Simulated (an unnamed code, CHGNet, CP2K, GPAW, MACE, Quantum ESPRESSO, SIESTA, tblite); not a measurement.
# What went wrong? CP2K on generalised stacking fault on (112) of a Nb-Li solid solution (54 atoms)

Program: CP2K 2026.2, a calculation on a cell of 30 Nb and 24 Li, 19.7 Å³ an atom.

Contents of input.inp:

```
&GLOBAL
  PROJECT cell
  RUN_TYPE ENERGY_FORCE
  PRINT_LEVEL LOW
&END GLOBAL
&FORCE_EVAL
  METHOD QS
  STRESS_TENSOR ANALYTICAL
  &DFT
    BASIS_SET_FILE_NAME BASIS_MOLOPT
    POTENTIAL_FILE_NAME GTH_POTENTIALS
    &MGRID
      CUTOFF 800
      REL_CUTOFF 50
      NGRIDS 5
    &END MGRID
    &QS
      EPS_DEFAULT 1.0E-12
    &END QS
    &SCF
      SCF_GUESS ATOMIC
      EPS_SCF 1.0E-06
      MAX_SCF 25
      &OT
        MINIMIZER DIIS
        PRECONDITIONER FULL_SINGLE_INVERSE
      &END OT
      &OUTER_SCF
        EPS_SCF 1.0E-06
        MAX_SCF 2
      &END OUTER_SCF
      &PRINT
        &RESTART OFF
        &END RESTART
      &END PRINT
    &END SCF
    &XC
      &XC_FUNCTIONAL PBE
      &END XC_FUNCTIONAL
    &END XC
    &PRINT
      &MULLIKEN ON
      &END MULLIKEN
      &HIRSHFELD ON
        SHAPE_FUNCTION DENSITY
      &END HIRSHFELD
      &MO_CUBES
        NHOMO 1
        NLUMO 4
        WRITE_CUBE F
      &END MO_CUBES
    &END PRINT
  &END DFT
  &SUBSYS
    &CELL
      A 8.82021 0.00000 0.00000
      B 0.00000 4.80111 0.00000
      C 0.98001 0.00000 25.14732
    &END CELL
    &COORD
      Nb 5.84733 4.76381 24.94061
      Nb 2.97933 4.74105 24.92200
      Li 8.85551 0.01800 25.01882
      Nb 6.81502 2.44319 1.29911
      Nb 3.96257 2.37208 1.32401
      Li 1.01191 2.39772 1.40699
      Li 7.81889 4.77902 2.77802
      Li 4.96627 4.77480 2.76696
      Nb 1.86563 0.04182 2.80820
      Nb 5.88100 2.42711 4.14956
[... 40 atom lines left out ...]
      Nb 0.90653 0.01157 22.20710
      Nb 7.85254 2.32575 23.53588
      Li 4.88224 2.41294 23.60579
      Li 1.93614 2.42019 23.52733
    &END COORD
    &KIND Nb
      BASIS_SET DZVP-MOLOPT-SR-GTH-q13
      POTENTIAL GTH-PBE-q13
    &END KIND
    &KIND Li
      BASIS_SET DZVP-MOLOPT-SR-GTH-q3
      POTENTIAL GTH-PBE-q3
    &END KIND
  &END SUBSYS
  &PRINT
    &FORCES ON
    &END FORCES
    &STRESS_TENSOR ON
    &END STRESS_TENSOR
  &END PRINT
&END FORCE_EVAL
```

On the command line:

```console
$ OMP_NUM_THREADS=1 mpirun -np 4 cp2k.psmp -i input.inp > output.txt
```

Numbers of over 12 decimals in the logs are rounded to 6 here.

Log:

```text
CP2K| version string:                                       CP2K version 2026.2
 CP2K| Input file name                                                 input.inp
 GLOBAL| Basis set file name                                        BASIS_MOLOPT
 GLOBAL| Potential file name                                      GTH_POTENTIALS
 GLOBAL| Run type                                                   ENERGY_FORCE
 GLOBAL| Total number of message passing processes                             4
 GLOBAL| Number of threads for this process                                    1
 TOTAL NUMBERS AND MAXIMUM NUMBERS
  Total number of            - Atomic kinds:                                   2
                             - Atoms:                                         54
                             - Shell sets:                                    54
                             - Shells:                                       336
                             - Primitive Cartesian functions:                330
                             - Cartesian basis functions:                   1074
[... lines left out ...]
 Number of electrons:                                                        462
[... lines left out ...]
  Step     Update method    Convergence         Total energy    Change
[... lines left out ...]
  Total energy:                                             -1891.236852
[... lines left out ...]
  Step     Update method    Convergence         Total energy    Change
[... lines left out ...]
  Exchange-correlation energy:                               -248.466180
  Total energy:                                             -1891.781617
  outer SCF iter =    2 RMS gradient =   0.24E-03 energy =      -1891.7816172179
  ----------------------------------- OT ---------------------------------------
  Minimizer      : DIIS                : direct inversion
                                         in the iterative subspace
                                         using   7 DIIS vectors
                                         safer DIIS on
  Preconditioner : FULL_SINGLE_INVERSE : inversion of
                                         H + eS - 2*(Sc)(c^T*H*c+const)(Sc)^T
  Precond_solver : DEFAULT
  stepsize       :    0.08000000                  energy_gap     :    0.08000000
  eps_taylor     :   0.10000E-15                  max_taylor     :             4
  ----------------------------------- OT ---------------------------------------
  Step     Update method    Convergence         Total energy    Change
[...]
21 OT SD       0.80E-01     0.00010913     -1891.8190651354 -1.19E-03
[...]
24 OT DIIS     0.80E-01     0.00008217     -1891.8207243427 -6.65E-04
    25 OT DIIS     0.80E-01     0.00007951     -1891.8212172816 -4.93E-04
  Leaving inner SCF loop after reaching    25 steps.
  Electronic density on regular grids:       -462.0000000000       -0.0000000000
  Core density on regular grids:              461.9999999996       -0.0000000004
  Total charge density on r-space grids:       -0.0000000005
  Total charge density g-space grids:          -0.0000000005
  Overlap energy of the core charge distribution:               1e-13
  Self energy of the core charge distribution:              -3261.506393
  Core Hamiltonian energy:                                    704.238254
  Hartree energy:                                             913.886932
  Exchange-correlation energy:                               -248.440010
  Total energy:                                             -1891.821217
  outer SCF iter =    3 RMS gradient =   0.80E-04 energy =      -1891.8212172816
  outer SCF loop FAILED to converge after    3 iterations or   75 steps
 *   ___                                                                       *
 *  /   \                                                                      *
 * [ABORT]                                                                     *
 *  \___/     SCF run NOT converged. To continue the calculation regardless,   *
 *    |             please set the keyword IGNORE_CONVERGENCE_FAILURE.         *
 *  O/|                                                                        *
 * /| |                                                                        *
```

Run time: 14 min. Hardware: 4 MPI ranks of Arm Neoverse V1, shared host; peak memory 3.1 GiB.

Banners, paths, timers and routine set-up lines are dropped from the logs unmarked, and long logs keep their key lines alone; longer cuts are marked.

Q: Name the fault.

Orbital transformation for a cell without a gap: solver OT. The sound run has solver diagonalisation.

The run ended unconverged.

[Also dropped from logs without a mark: logging warnings of Python, and SIESTA's first energy breakdown and zero terms.]

[Logs are printed without paths, hosts, clocks, repeated set-up lines and the standing remarks that a program may print on its own settings, such as how far it seeks lower states.]

[Hosts, paths, dates, database ids (printed as entryN), source tags and the programs' standing remarks are cut or masked in the printed files.]

[This study's Quantum ESPRESSO runs used version 7.5.]
